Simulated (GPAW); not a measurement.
# MgSe (honeycomb monolayer): G0W0 on several meshes in GPAW

Aim: the GW shift of MgSe (honeycomb monolayer) against the k mesh.

Program: GPAW 26.7.0. Level of theory: PBE and many-body steps on it, plane waves. Results are calculated unless marked as measured.

This is a report of a sequence of runs, with most program output left out.

## (1) Set-up

The cell holds 2 atoms: 1 Mg and 1 Se. Its edges and angles: a = 4.313 Å, b = 4.313 Å, c = 11.400 Å, α = 90.0°, β = 90.0°, γ = 120.0°. Vacuum lies along c.

Structure file:

```cif
data_structure
_symmetry_space_group_name_H-M 'P 1'
_symmetry_Int_Tables_number 1
_cell_length_a 4.3130
_cell_length_b 4.3130
_cell_length_c 11.4000
_cell_angle_alpha 90.000
_cell_angle_beta 90.000
_cell_angle_gamma 120.000
_cell_volume 183.65
loop_
_atom_site_label
_atom_site_type_symbol
_atom_site_fract_x
_atom_site_fract_y
_atom_site_fract_z
_atom_site_occupancy
Mg1 Mg 0.33333 0.66667 0.49928 1
Se2 Se 0.66667 0.33333 0.50071 1
```

The structure was relaxed with PBE. The runs that relaxed it are not among those shown.

## (2) Empty states on the mesh, 6×6×1 mesh, 308 bands

This step: GPAW 26.7.0; DFT, PBE, plane waves, PAW.

The sums over transitions need many empty states on a uniform mesh; this step solves for them.

Contents of run.py:

```python
import json
import numpy as np
from gpaw.mpi import world
from gpaw import GPAW

calc = GPAW('gs.gpw').fixed_density(kpts={'size': (6, 6, 1), 'gamma': True},
    parallel={'domain': 1, 'band': 1},
    txt='nscf.txt')
calc.diagonalize_full_hamiltonian(nbands=308)
calc.write('full.gpw', mode='all')
res = {}
kpts = calc.get_ibz_k_points()
res['kpts'] = kpts
res['eigenvalues'] = [calc.get_eigenvalues(kpt=k) for k in range(len(kpts))]
res['n_electrons'] = calc.get_number_of_electrons()

if world.rank == 0:
    with open('result.json', 'w') as f:
        json.dump(res, f, default=lambda x: x.tolist())
```

Started as:

```bash
$ mpirun -n 4 gpaw python run.py
```

The job ended after 1.9 min (4 MPI ranks of Arm Neoverse V1, shared host; peak memory 5.3 GiB).

Numbers from this step:

```yaml
gap: 2.714 eV
k_of_the_valence_top: 0.3333, 0.3333, 0
k_of_the_conduction_bottom: 0, 0, 0
least_direct_gap: 3.228 eV
k_points_computed: 7
lowest_point_of_the_top_converged_band_above_the_valence_top: 80.2552 eV
```

On this mesh the gap is 2.714 eV.

## (3) 6×6×1

Now the one-shot GW correction: screening in the RPA, then the self-energy of the levels asked for.

This step: G0W0 on PBE, plane waves, PAW.

Contents of run.py:

```python
import json
import numpy as np
from gpaw.mpi import world
from gpaw.response.g0w0 import G0W0

gw = G0W0('full.gpw',
    filename='gw',
    kpts=[0, 4],
    bands=(6, 10),
    ecut=24,
    nbands=49,
    truncation='2D',
    integrate_gamma='sphere',
    q0_correction=True,
    frequencies={'type': 'nonlinear', 'domega0': 0.15, 'omega2': 15.0},
    eta=0.1,
    nblocksmax=True)
gw.calculate()
res = {mode: {k: v for k, v in r.items() if k != 'sigma_eskwn'}
       for mode, r in gw.all_results.items()}

if world.rank == 0:
    with open('result.json', 'w') as f:
        json.dump(res, f, default=lambda x: x.tolist())
```

Started as:

```bash
$ mpirun -n 4 gpaw python run.py
```

The job ended after 22 s (4 MPI ranks; peak memory 1.2 GiB; 88 s of CPU time).

Numbers from this step:

```
G0W0 gap on the points computed              : 5.159 eV
least direct G0W0 gap on the computed points : 5.442 eV
Z at the valence top                         : 0.7881
Z at the conduction bottom                   : 0.8456
starting gap on the mesh                     : 2.714 eV
k of the valence top                         : 0.3333, 0.3333, 0
k of the conduction bottom                   : 0, 0, 0
```

The gap on the mesh goes from 2.71 eV to 5.16 eV, a correction of +2.44 eV.

## (4) Empty states on the mesh, 9×9×1 mesh, 59 bands

This step: DFT, PBE, plane waves, PAW.

Contents of run.py:

```python
import json
import numpy as np
from gpaw.mpi import world
from gpaw import GPAW

calc = GPAW('gs.gpw').fixed_density(kpts={'size': (9, 9, 1), 'gamma': True},
    nbands=68,
    convergence={'bands': 59},
    txt='nscf.txt')
calc.write('full.gpw', mode='all')
res = {}
kpts = calc.get_ibz_k_points()
res['kpts'] = kpts
res['eigenvalues'] = [calc.get_eigenvalues(kpt=k) for k in range(len(kpts))]
res['n_electrons'] = calc.get_number_of_electrons()

if world.rank == 0:
    with open('result.json', 'w') as f:
        json.dump(res, f, default=lambda x: x.tolist())
```

Started as:

```bash
$ mpirun -n 4 gpaw python run.py
```

It took 22 s on 4 MPI ranks; peak memory 0.86 GiB.

Numbers from this step:

```yaml
gap: 2.714 eV
k_of_the_valence_top: 0.3333, 0.3333, 0
k_of_the_conduction_bottom: 0, 0, 0
least_direct_gap: 3.228 eV
k_points_computed: 12
lowest_point_of_the_top_converged_band_above_the_valence_top: 24.84 eV
```

On this mesh the gap is 2.714 eV.

## (5) 9×9×1

This step: G0W0 on PBE, plane waves, PAW.

Contents of run.py:

```python
import json
import numpy as np
from gpaw.mpi import world
from gpaw.response.g0w0 import G0W0

gw = G0W0('full.gpw',
    filename='gw',
    kpts=[0, 6],
    bands=(6, 10),
    ecut=24,
    nbands=49,
    truncation='2D',
    integrate_gamma='sphere',
    q0_correction=True,
    frequencies={'type': 'nonlinear', 'domega0': 0.15, 'omega2': 15.0},
    eta=0.1,
    nblocksmax=True)
gw.calculate()
res = {mode: {k: v for k, v in r.items() if k != 'sigma_eskwn'}
       for mode, r in gw.all_results.items()}

if world.rank == 0:
    with open('result.json', 'w') as f:
        json.dump(res, f, default=lambda x: x.tolist())
```

Started as:

```bash
$ mpirun -n 4 gpaw python run.py
```

Elapsed: 61 s, on 4 MPI ranks; peak memory 1.7 GiB; 4.1 min of CPU time.

This step gave:

```
G0W0 gap on the points computed              : 5.115 eV
least direct G0W0 gap on the computed points : 5.385 eV
Z at the valence top                         : 0.7904
Z at the conduction bottom                   : 0.8332
starting gap on the mesh                     : 2.714 eV
k of the valence top                         : 0.3333, 0.3333, 0
k of the conduction bottom                   : 0, 0, 0
```

Against G0W0 in GPAW (6×6×1 mesh, 49 bands, screening to 24 eV, full frequency, Hilbert transform), the gap moves by −0.043 eV.

## (6) The runs together

Times are wall times on 4 MPI ranks of Arm Neoverse V1, shared host, good to a factor of about two.

```
  run   mesh  bands  screening cutoff (eV)  DFT gap (eV)  gap on the mesh (eV)  direct (eV)  time
6×6×1  6×6×1     49                     24         2.714                 5.159        5.442  22 s
9×9×1  9×9×1     49                     24         2.714                 5.115        5.385  61 s
```

## (7) Summary of results

```json
{
 "6×6×1": "5.159 eV",
 "9×9×1": "5.115 eV",
 "known limits": "not at the basis limit; no spin-orbit coupling"
}
```

9×9×1: −0.043 eV against 6×6×1. Bands and cutoff are finite, so the gap is not at the basis limit. The miss can reach some tenths of an eV and take either sign; the mesh is an error of its own. These stock PAW sets were not made for GW; the filled d or f shell of Se lies in the frozen core, which bears on start and correction. In the G0W0 runs levels were corrected at 2 k points alone, so a gap called «on the mesh» is the least over those, and an edge elsewhere would be missed. Mesh or cutoff lie under what a gap needs, so these runs test behaviour and cost; their gaps are not to be quoted. The many-body steps are scalar-relativistic: spin-orbit coupling is not in them.

[Paths, hosts, dates, memory and timing lines, banners, echoed tables and standing remarks are left out of the program output.]

[Logs are printed without paths, hosts, clocks, repeated set-up lines and the standing remarks that a program may print on its own settings, such as how far it seeks lower states.]

[Runs of the session that timed out or met a known fault of the program may be left out.]

[Hosts, paths, dates, database ids (printed as entryN), source tags and the programs' standing remarks are cut or masked in the printed files.]
